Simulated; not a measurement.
**Ca on Au(111): change of the work function**

How does one ordered layer of Ca (fcc site) change the work function of Au(111), and what dipole does each adsorbate carry?

Program: an electronic-structure code. Level of theory: plane-wave DFT, PBE, built-in PAW. Results are calculated unless marked as measured.

## (1) The starting structure

The cell holds 4 atoms: 4 Au. Its edges and angles: a = 2.885 Å, b = 2.885 Å, c = 25.067 Å, α = 90.0°, β = 90.0°, γ = 60.0°. Vacuum lies along c.

## (2) The clean slab

The bare slab comes first, as the zero from which every change is counted. The two lowest layers are held at bulk places and the upper ones relax. The dipole correction removes the false field that a one-sided slab makes across the periodic vacuum, so each face gets a flat vacuum level of its own.

The input, input.yaml:

```yaml
crystal:
  lattice:
    - [2.8849956672, 0.0, 0.0]
    - [1.4424978336, 2.4984795376, 0.0]
    - [0.0, 0.0, 25.0667672949]
  atoms:
    - { symbol: Au, position: [0.0, 0.0, 0.3590411118] }
    - { symbol: Au, position: [0.3333333333, 0.3333333333, 0.4530137039] }
    - { symbol: Au, position: [0.6666666667, 0.6666666667, 0.5469862961] }
    - { symbol: Au, position: [0.0, 0.0, 0.6409588882] }
kpoints:
  mp_grid: { grid: [12, 12, 1] }
hamiltonian:
  xc: pbe
scf:
  occupations: { method: fermi_dirac, width: 0.1 }
  convergence: { dr2_threshold: 1.0e-08 }
efield:
  axis: 3
  dipole_correction: true
  ramp_position: 0.97
  ramp_width: 0.06
relax:
  f_tol: 0.02
  max_steps: 60
  constraints: [{ sites: [0, 1] }]
output:
  write_potential: true
  write_density: true
  volumetric_format: npy
```

Started as:

```bash
dft run input.yaml --threads 4 --pin off --max-ram 6144MiB --backend cpu --events-out ev --progress --plain --runs-dir out
```

Numbers of over 12 decimals in the logs are rounded to 6 here.

Output:

```text
Engine: dft, aarch64-unknown-linux-gnu
Pseudopotentials: kind: paw
Pseudopotential: Au, paw, valence charge 19, recommended cutoff 420 eV (normal), Au.paw
Functional definition: PBE
  parameter kappa = 0.804
  parameter beta = 0.066725
  exchange = pbe_x(kappa = kappa, mu = beta*pi^2/3)
  correlation = pbe_c(beta = beta)
Crystal: 4 atoms, lattice volume = 180.684 Å³
Basis set: ecut = 420 eV, 3551 PW (Γ), exchange–correlation on 40×40×360 points (8 copies of the dense FFT grid, shifted against one another)
Bands: 46, of which v1, the nominal top of the filled ones, is band 38 counted from 1 (37 counted from 0)
Symmetry: 6 space group operations
k-points: 19 of 144 (time reversal used)
Non-local potential: Au, projectors of the file, l = 0: 3, l = 1: 2, l = 2: 2, l = 3: 1
PAW form: soft (Blöchl's): semilocal exchange-correlation on the pseudo side does not see the compensation charge
PAW one-centre angular grid: Au, 590 points (default); XC on 64 Gauss nodes
Initial density: superposition of atomic densities (neutral atoms: chi_scale 0, normalization atom), corrected by the library's trained network
Initial wavefunctions: pseudopotential atomic-orbital guess
Functional: x = pbe(κ = 0.804, μ = 0.219515), c = pbe(β = 0.066725)
SCF iter   1: F=—  HF=-52596.643584 eV  |F-HF|=—  |Δ(HF+E_count)|=         —  Δρ=2.65e-3  dr2=1.90e-1  ethr=1.77e-3  p=0.000 e·Å  D=2.37e-14 V/Å  ΔV_dip=-0.00 eV  dr2_dipole=3.35e-8  V_vac-E_F(+/−)=4.66/4.66 eV  ⟨swp⟩=8.5  Hψ=3805  notcnv=0  defer=13
efield: sawtooth ramp at fractional position 0.9700 (set: `efield.ramp_position`, or a place that a band, a saddle search or an elastic batch's reference lends), width 0.0600; the density the first Hamiltonian is built on has a dipole p = 0.000 e·Å; the dipole correction subtracts the counter field D = 2.37e-14 V/Å, which shifts the + side's vacuum level by -0.00 eV against the − side's; the planar-averaged density in the ramp window peaks in size at 8.1e-6 e/Å³
preconditioner: auto → LDOS  [metal: Δε(μ)=0.172 eV  Ē_g=9.110 eV  σ=0.100 eV  W_gap=0.38  n_scr=18 (ndim 8)  ℏωp=18.3 eV  f_vac=0.579  D(μ)=1.84/eV (n_scr^D=10)  β→1.0]
SCF iter   2: F=—  HF=-52596.644385 eV  |F-HF|=—  |Δ(HF+E_count)|=   8.01e-4  Δρ=2.54e-3  dr2=2.99e-2  ethr=2.50e-4  p=-0.000 e·Å  D=-4.26e-5 V/Å  ΔV_dip=0.00 eV  dr2_dipole=1.06e-8  V_vac-E_F(+/−)=5.15/5.15 eV  ⟨swp⟩=2.2  Hψ=1469  notcnv=0  defer=30
SCF iter   3: F=—  HF=-52596.638968 eV  |F-HF|=—  |Δ(HF+E_count)|=   5.42e-3  Δρ=5.04e-4  dr2=1.80e-3  ethr=3.94e-5  p=-0.000 e·Å  D=-1.46e-5 V/Å  ΔV_dip=0.00 eV  dr2_dipole=1.40e-8  V_vac-E_F(+/−)=5.06/5.05 eV  ⟨swp⟩=2.0  Hψ=1309  notcnv=0  defer=30
SCF iter   4: F=—  HF=-52596.638909 eV  |F-HF|=—  |Δ(HF+E_count)|=   5.84e-5  Δρ=2.39e-4  dr2=4.64e-4  ethr=2.37e-6  p=-0.000 e·Å  D=-5.95e-6 V/Å  ΔV_dip=0.00 eV  dr2_dipole=7.80e-11  V_vac-E_F(+/−)=5.08/5.08 eV  ⟨swp⟩=2.3  Hψ=1444  notcnv=0  defer=30
SCF iter   5: F=—  HF=-52596.638839 eV  |F-HF|=—  |Δ(HF+E_count)|=   7.03e-5  Δρ=6.27e-5  dr2=1.28e-5  ethr=6.10e-7  p=-0.000 e·Å  D=-2.82e-6 V/Å  ΔV_dip=0.00 eV  dr2_dipole=2.92e-11  V_vac-E_F(+/−)=5.09/5.09 eV  ⟨swp⟩=2.1  Hψ=1264  notcnv=0  defer=30
SCF iter   6: F=—  HF=-52596.638844 eV  |F-HF|=—  |Δ(HF+E_count)|=   5.10e-6  Δρ=1.93e-5  dr2=5.64e-7  ethr=1.69e-8  p=-0.000 e·Å  D=-1.44e-6 V/Å  ΔV_dip=0.00 eV  dr2_dipole=5.84e-11  V_vac-E_F(+/−)=5.09/5.09 eV  ⟨swp⟩=3.1  Hψ=1625  notcnv=0  defer=30
SCF iter   7: F=—  HF=-52596.638889 eV  |F-HF|=—  |Δ(HF+E_count)|=   4.47e-5  Δρ=6.30e-6  dr2=5.34e-8  ethr=7.43e-10  p=-0.000 e·Å  D=-6.30e-7 V/Å  ΔV_dip=0.00 eV  dr2_dipole=1.48e-11  V_vac-E_F(+/−)=5.09/5.09 eV  ⟨swp⟩=2.1  Hψ=1289  notcnv=0  defer=30
SCF iter   8: F=-52596.638889 eV  HF=-52596.638889 eV  |F-HF|=8.84e-9  |Δ(HF+E_count)|=   2.57e-7  Δρ=1.33e-6  dr2=2.77e-9  ethr=1.32e-11  p=-0.000 e·Å  D=-8.92e-8 V/Å  ΔV_dip=0.00 eV  dr2_dipole=6.00e-13  V_vac-E_F(+/−)=5.09/5.09 eV  ⟨swp⟩=10.5  Hψ=6252  notcnv=0
SCF 1 converged in 8 iterations: F = -52596.638889 eV  dr2 = 2.77e-9
  greatest PAW one-centre occupation: 1.000 electrons in one spin orbital (limit 2), on the Au atom at site 0 (counted from 0), in its partial waves of l = 0
relax step   1: F+E_penalty+E_count = -52596.63888925 eV  Δ(F+E_penalty+E_count) = +0.000e0 eV  max|allowed force component| = 4.529e-1 eV/Å  Δτ_max = 0.0000 Å  (8 SCF iters, accepted)
Initial density: handed on by an earlier stage of this run
Initial wavefunctions: those handed on with the density
iter 1 solved again at ethr=6.60e-5 eV; its pass at ethr=3.10e-3 eV (dr2=5.02e-2 eV) is discarded
SCF iter   1: F=—  HF=-52596.690389 eV  |F-HF|=—  |Δ(HF+E_count)|=         —  Δρ=5.26e-3  dr2=5.37e-2  ethr=6.60e-5  p=0.000 e·Å  D=2.11e-6 V/Å  ΔV_dip=-0.00 eV  dr2_dipole=6.16e-4  V_vac-E_F(+/−)=5.11/5.11 eV  ⟨swp⟩=2.0  Hψ=3735  notcnv=0  defer=19
efield: sawtooth ramp at fractional position 0.9700 (set: `efield.ramp_position`, or a place that a band, a saddle search or an elastic batch's reference lends), width 0.0600; the density the first Hamiltonian is built on has a dipole p = 0.000 e·Å; the dipole correction subtracts the counter field D = 2.11e-6 V/Å, which shifts the + side's vacuum level by -0.00 eV against the − side's; the planar-averaged density in the ramp window peaks in size at 1.2e-5 e/Å³
preconditioner: auto → LDOS  [metal: Δε(μ)=0.042 eV  Ē_g=9.104 eV  σ=0.100 eV  W_gap=0.10  n_scr=18 (ndim 8)  ℏωp=18.3 eV  f_vac=0.572  D(μ)=2.06/eV (n_scr^D=10)  β→1.0]
SCF iter   2: F=—  HF=-52596.694778 eV  |F-HF|=—  |Δ(HF+E_count)|=   4.39e-3  Δρ=3.93e-3  dr2=9.20e-2  ethr=6.60e-5  p=0.004 e·Å  D=3.99e-3 V/Å  ΔV_dip=-0.10 eV  dr2_dipole=1.25e-2  V_vac-E_F(+/−)=4.99/5.09 eV  ⟨swp⟩=2.4  Hψ=1486  notcnv=0  defer=19
SCF iter   3: F=—  HF=-52596.676926 eV  |F-HF|=—  |Δ(HF+E_count)|=   1.79e-2  Δρ=6.43e-4  dr2=3.08e-3  ethr=6.60e-5  p=-0.002 e·Å  D=-1.74e-3 V/Å  ΔV_dip=0.04 eV  dr2_dipole=9.43e-4  V_vac-E_F(+/−)=5.14/5.10 eV  ⟨swp⟩=2.1  Hψ=1442  notcnv=0  defer=19
SCF iter   4: F=—  HF=-52596.676902 eV  |F-HF|=—  |Δ(HF+E_count)|=   2.43e-5  Δρ=3.74e-4  dr2=7.20e-4  ethr=4.05e-6  p=-0.002 e·Å  D=-2.42e-3 V/Å  ΔV_dip=0.06 eV  dr2_dipole=5.96e-5  V_vac-E_F(+/−)=5.15/5.09 eV  ⟨swp⟩=2.1  Hψ=1311  notcnv=0  defer=22
SCF iter   5: F=—  HF=-52596.676753 eV  |F-HF|=—  |Δ(HF+E_count)|=   1.49e-4  Δρ=7.00e-5  dr2=3.56e-5  ethr=9.47e-7  p=-0.003 e·Å  D=-3.00e-3 V/Å  ΔV_dip=0.08 eV  dr2_dipole=5.36e-6  V_vac-E_F(+/−)=5.17/5.09 eV  ⟨swp⟩=2.1  Hψ=1300  notcnv=0  defer=22
[...]
efield: sawtooth ramp at fractional position 0.9700 (set: `efield.ramp_position`, or a place that a band, a saddle search or an elastic batch's reference lends), width 0.0600; the density the first Hamiltonian is built on has a dipole p = -0.003 e·Å; the dipole correction subtracts the counter field D = -2.99e-3 V/Å, which shifts the + side's vacuum level by +0.08 eV against the − side's; the planar-averaged density in the ramp window peaks in size at 1.1e-5 e/Å³
preconditioner: auto → LDOS  [metal: Δε(μ)=0.030 eV  Ē_g=9.090 eV  σ=0.100 eV  W_gap=0.07  n_scr=18 (ndim 8)  ℏωp=18.3 eV  f_vac=0.571  D(μ)=2.08/eV (n_scr^D=10)  β→1.0]
SCF iter   2: F=—  HF=-52596.680183 eV  |F-HF|=—  |Δ(HF+E_count)|=   3.19e-5  Δρ=1.03e-3  dr2=4.91e-3  ethr=7.51e-6  p=-0.001 e·Å  D=-1.07e-3 V/Å  ΔV_dip=0.03 eV  dr2_dipole=1.07e-3  V_vac-E_F(+/−)=5.12/5.09 eV  ⟨swp⟩=2.3  Hψ=1669  notcnv=0  defer=32
SCF iter   3: F=—  HF=-52596.679185 eV  |F-HF|=—  |Δ(HF+E_count)|=   9.98e-4  Δρ=1.75e-4  dr2=8.20e-5  ethr=6.46e-6  p=-0.003 e·Å  D=-2.60e-3 V/Å  ΔV_dip=0.07 eV  dr2_dipole=9.63e-6  V_vac-E_F(+/−)=5.16/5.09 eV  ⟨swp⟩=2.0  Hψ=1319  notcnv=0  defer=32
SCF iter   4: F=—  HF=-52596.679167 eV  |F-HF|=—  |Δ(HF+E_count)|=   1.78e-5  Δρ=6.40e-5  dr2=1.93e-5  ethr=1.08e-7  p=-0.003 e·Å  D=-2.59e-3 V/Å  ΔV_dip=0.06 eV  dr2_dipole=7.14e-6  V_vac-E_F(+/−)=5.15/5.09 eV  ⟨swp⟩=3.1  Hψ=1610  notcnv=0  defer=32
SCF iter   5: F=—  HF=-52596.679194 eV  |F-HF|=—  |Δ(HF+E_count)|=   2.68e-5  Δρ=3.22e-5  dr2=5.78e-6  ethr=2.54e-8  p=-0.003 e·Å  D=-2.71e-3 V/Å  ΔV_dip=0.07 eV  dr2_dipole=1.92e-6  V_vac-E_F(+/−)=5.16/5.09 eV  ⟨swp⟩=2.3  Hψ=1097  notcnv=0  defer=32
SCF iter   6: F=—  HF=-52596.679242 eV  |F-HF|=—  |Δ(HF+E_count)|=   4.82e-5  Δρ=7.79e-6  dr2=3.31e-7  ethr=7.61e-9  p=-0.003 e·Å  D=-2.76e-3 V/Å  ΔV_dip=0.07 eV  dr2_dipole=1.31e-7  V_vac-E_F(+/−)=5.16/5.09 eV  ⟨swp⟩=2.6  Hψ=1366  notcnv=0  defer=32
SCF iter   7: F=-52596.679242 eV  HF=-52596.679242 eV  |F-HF|=2.74e-8  |Δ(HF+E_count)|=   1.23e-9  Δρ=2.02e-6  dr2=8.87e-9  ethr=1.32e-11  p=-0.003 e·Å  D=-2.78e-3 V/Å  ΔV_dip=0.07 eV  dr2_dipole=7.36e-10  V_vac-E_F(+/−)=5.16/5.09 eV  ⟨swp⟩=8.9  Hψ=6680  notcnv=0
SCF 3 converged in 7 iterations: F = -52596.679242 eV  dr2 = 8.87e-9
relax step   3: F+E_penalty+E_count = -52596.67924179 eV  Δ(F+E_penalty+E_count) = -2.442e-3 eV  max|allowed force component| = 3.338e-2 eV/Å  Δτ_max = 0.0445 Å  (7 SCF iters, accepted)
SCF iter   1: F=—  HF=-52596.679325 eV  |F-HF|=—  |Δ(HF+E_count)|=         —  Δρ=2.15e-4  dr2=1.30e-4  ethr=1.62e-6  p=-0.003 e·Å  D=-2.78e-3 V/Å  ΔV_dip=0.07 eV  dr2_dipole=2.24e-5  V_vac-E_F(+/−)=5.16/5.09 eV  ⟨swp⟩=3.0  Hψ=1833  notcnv=0  defer=33
efield: sawtooth ramp at fractional position 0.9700 (set: `efield.ramp_position`, or a place that a band, a saddle search or an elastic batch's reference lends), width 0.0600; the density the first Hamiltonian is built on has a dipole p = -0.003 e·Å; the dipole correction subtracts the counter field D = -2.78e-3 V/Å, which shifts the + side's vacuum level by +0.07 eV against the − side's; the planar-averaged density in the ramp window peaks in size at 1.2e-5 e/Å³
preconditioner: auto → LDOS  [metal: Δε(μ)=0.025 eV  Ē_g=9.092 eV  σ=0.100 eV  W_gap=0.06  n_scr=18 (ndim 8)  ℏωp=18.3 eV  f_vac=0.571  D(μ)=2.08/eV (n_scr^D=10)  β→1.0]
SCF iter   2: F=—  HF=-52596.679299 eV  |F-HF|=—  |Δ(HF+E_count)|=   2.61e-5  Δρ=1.39e-4  dr2=8.08e-5  ethr=1.71e-7  p=-0.003 e·Å  D=-3.01e-3 V/Å  ΔV_dip=0.08 eV  dr2_dipole=1.09e-5  V_vac-E_F(+/−)=5.17/5.09 eV  ⟨swp⟩=2.6  Hψ=1757  notcnv=0  defer=33
SCF iter   3: F=—  HF=-52596.679293 eV  |F-HF|=—  |Δ(HF+E_count)|=   5.89e-6  Δρ=2.59e-5  dr2=1.41e-6  ethr=1.06e-7  p=-0.003 e·Å  D=-2.83e-3 V/Å  ΔV_dip=0.07 eV  dr2_dipole=1.27e-7  V_vac-E_F(+/−)=5.16/5.09 eV  ⟨swp⟩=2.0  Hψ=1266  notcnv=0  defer=33
SCF iter   4: F=—  HF=-52596.679345 eV  |F-HF|=—  |Δ(HF+E_count)|=   5.24e-5  Δρ=7.47e-6  dr2=1.30e-7  ethr=1.86e-9  p=-0.003 e·Å  D=-2.85e-3 V/Å  ΔV_dip=0.07 eV  dr2_dipole=3.26e-9  V_vac-E_F(+/−)=5.16/5.09 eV  ⟨swp⟩=2.8  Hψ=1607  notcnv=0  defer=33
SCF iter   5: F=-52596.679345 eV  HF=-52596.679345 eV  |F-HF|=1.63e-8  |Δ(HF+E_count)|=   1.80e-9  Δρ=1.58e-6  dr2=5.83e-9  ethr=1.32e-11  p=-0.003 e·Å  D=-2.84e-3 V/Å  ΔV_dip=0.07 eV  dr2_dipole=1.44e-10  V_vac-E_F(+/−)=5.16/5.09 eV  ⟨swp⟩=8.5  Hψ=6508  notcnv=0
SCF 4 converged in 5 iterations: F = -52596.679345 eV  dr2 = 5.83e-9
relax step   4: F+E_penalty+E_count = -52596.67934504 eV  Δ(F+E_penalty+E_count) = -1.032e-4 eV  max|allowed force component| = 3.321e-4 eV/Å  Δτ_max = 0.0072 Å  (5 SCF iters, accepted)
NSCF: frozen V_eff on 19 k-points
the band table was solved once a step of the walk had ended and its energy, with any forces and stress, was formed, with the checks that follow a solve (4848 applications of the Hamiltonian). They found nothing against the state; the energy, forces and stress were not computed again (output.eigenvalues in the input reference)
WARN: The input density's exchange-correlation potential varies sharply where the density is thin. Do not read a vacuum level from v_tot or v_xc, or from such a field of the output density. On a cell that repeats whose density bears no net charge and no dipole along the vacuum's axis use v_es (v_loc + v_h of the components); under efield.dipole_correction with no amplitude use v_es + v_field, which holds any external [...]
SCF converged after 5 iterations
Free energy (F): -52596.679345 eV
Harris-Foulkes:  -52596.679345 eV  (|F-HF|=1.63e-8)
Internal energy: -52596.616976 eV  (E = F + TS)
E sigma→0 (E₀):  -52596.648161 eV
Entropy (-TS):   -0.062369 eV (-15.592 meV/atom)
Fermi energy:    4.576791 eV
Dipole field:    D = -0.002861 V/Å  (p = -0.002856 e·Å, saw-weighted, corrected)
Work function:   Φ+ = 5.1611 eV   Φ− = 5.0894 eV
Levels:          The Fermi level and band energies are counted from a zero that moves with the ramp; work functions are not
--- Per-component energies (eV) ---
  E_band       = -2028.269013
  E_kinetic    = 2417.174752
  E_local      = -123812.545826  (includes V_loc(G=0)·N_el)
  E_nonlocal   = 297.482365
  E_hartree    = 60807.441548
  E_xc         = -909.996381
  E_vxc        = -1098.008811  (∫ρ·V_xc dr)
  E_paw        = -38827.364877  (= ΣΔE_a)
  E_vpaw       = -1447.265217  (= ΣTr[D̂ρ^β])
  E_aug_tail   = 0.005791  (compensation charges beyond the density's cutoff)
  E_efield     = 0.000004  (sawtooth field / dipole correction)
  E_vefield    = 0.016680  (∫n·V_field dr)
  E_ewald      = 47431.185648
  E_smearing   = -0.062369  (= −TS)
  E_closure    = 0.000000  (closes the sum)
  Σ components = -52596.679345   (vs F -52596.679345, Δ=0.00e0)
--- Forces (eV/Å), atoms counted from 1 ---
  atom   1  Au    -0.00000000     0.00000000    -0.46100368
  atom   2  Au     0.00000000    -0.00000000     0.46099689
  atom   3  Au     0.00000000    -0.00000000    -0.00028474
  atom   4  Au     0.00000000    -0.00000000     0.00033215
  max |Σ_I F_I| component: 4.06e-5 eV/Å
--- Band table (eV; the first three rows and the last of 19) ---
  k-point 0: bands = [... 34 lower, 1.7691, 2.2535, 2.2535, 2.5120, 2.5120, 3.2454, 4.5875, 8.8871, ... 4 higher]
  k-point 1: bands = [... 34 lower, 1.7913, 1.9875, 2.2470, 2.3346, 2.5176, 3.6533, 5.1813, 8.9999, ... 4 higher]
  k-point 2: bands = [... 34 lower, 1.7371, 1.7451, 2.2250, 2.5297, 2.6213, 4.3338, 6.3960, 9.3547, ... 4 higher]
  k-point 18: bands = [... 34 lower, 2.3516, 2.3787, 7.4935, 7.5162, 7.5524, 8.1112, 9.4211, 9.4522, ... 4 higher]
--- Relaxed structure (4 steps of the walk, 4 accepted, 0 SCFs on fresh bases) ---
  F+E_penalty+E_count = -52596.67934504 eV   max|allowed force component| = 3.321e-4 eV/Å
  atoms:
    - { symbol: Au, position: [0.0, 0.0, 0.359041] }
    - { symbol: Au, position: [0.333333, 0.333333, 0.453014] }
    - { symbol: Au, position: [0.666667, 0.666667, 0.550234] }
    - { symbol: Au, position: [1.4451660324752276e-17, 0, 0.649948] }
```

It took 13 s on 4 threads of Arm Neoverse V1, shared host; peak memory 0.51 GiB; 50 s of CPU time.

Relaxation path:

| step | energy less that of the first step (eV) | largest force component (eV/Å) |
| --- | --- | --- |
| 1 | 0.0000 | 0.4529 |
| 2 | -0.0379 | 0.1601 |
| 3 | -0.0404 | 0.0334 |
| 4 | -0.0405 | 0.0003 |

The run keeps the 6 symmetry operations that it works with, so distortions that break them were not tested.

The atoms that moved most (Å):

| atom | dx | dy | dz | length |
| --- | --- | --- | --- | --- |
| Au4 | 0.000 | 0.000 | 0.225 | 0.225 |
| Au3 | 0.000 | 0.000 | 0.081 | 0.081 |

Final coordinates:

```xyz
4
Lattice="2.8850 0.0000 0.0000 1.4425 2.4985 0.0000 0.0000 0.0000 25.0668" Properties=species:S:1:pos:R:3
Au    0.0000    0.0000    9.0000
Au    1.4425    0.8328   11.3556
Au    2.8850    1.6657   13.7926
Au    0.0000    0.0000   16.2921
```

Numbers from this step:

```yaml
energy_at_zero_smearing: -52596.6482 eV
work_function_upper_face: 5.161 eV
work_function_lower_face: 5.089 eV
dipole_along_the_normal: -0.002856 e·Å
step_between_the_vacuum_levels: 0.07171 eV
```

Running mean over 2.356 Å of the planar mean; the ramp of the sawtooth is left out. Table of electron's electrostatic potential energy less the Fermi level by z:

| z (Å) | electron's electrostatic potential energy less the Fermi level (eV) |
| --- | --- |
| 3.5 | 5.09 |
| 4.0 | 5.09 |
| 4.5 | 5.09 |
| 5.0 | 5.09 |
| 5.5 | 5.07 |
| 6.0 | 5.03 |
| 6.5 | 4.84 |
| 7.0 | 4.02 |
| 7.5 | 1.06 |
| 8.0 | -3.47 |
| 8.5 | -7.10 |
| 9.0 | -8.30 |
| 9.5 | -8.57 |
| 10.0 | -8.66 |
| 10.5 | -8.70 |
| 11.0 | -8.73 |
| 11.5 | -8.66 |
| 12.0 | -8.28 |
| 12.5 | -8.00 |
| 13.0 | -8.13 |
| 13.5 | -8.52 |
| 14.0 | -8.47 |
| 14.5 | -7.78 |
| 15.0 | -7.31 |
| 15.5 | -7.54 |
| 16.0 | -8.13 |
| 16.5 | -7.87 |
| 17.0 | -5.77 |
| 17.5 | -1.46 |
| 18.0 | 2.69 |
| 18.5 | 4.60 |
| 19.0 | 5.02 |
| 19.5 | 5.13 |
| 20.0 | 5.15 |
| 20.5 | 5.16 |
| 21.0 | 5.16 |
| 21.5 | 5.16 |
| 22.0 | 5.16 |

The relaxation took 4 steps and lowered the energy by 0.040 eV; the largest force on the free atoms ends at 3.3e-4 eV/Å.

The work function of the upper face is 5.16 eV.

(Continued in part 2 of 2.)

[Logs are printed without paths, hosts, clocks, repeated set-up lines and the standing remarks that a program may print on its own settings, such as how far it seeks lower states.]

[Hosts, paths, dates, database ids (printed as entryN), source tags and the programs' standing remarks are cut or masked in the printed files.]

[Maps of the electrostatic potential energy from the program leave out the sawtooth potential of an applied field or a dipole correction, so their vacuum need not be flat; planar profiles and work functions include it.]
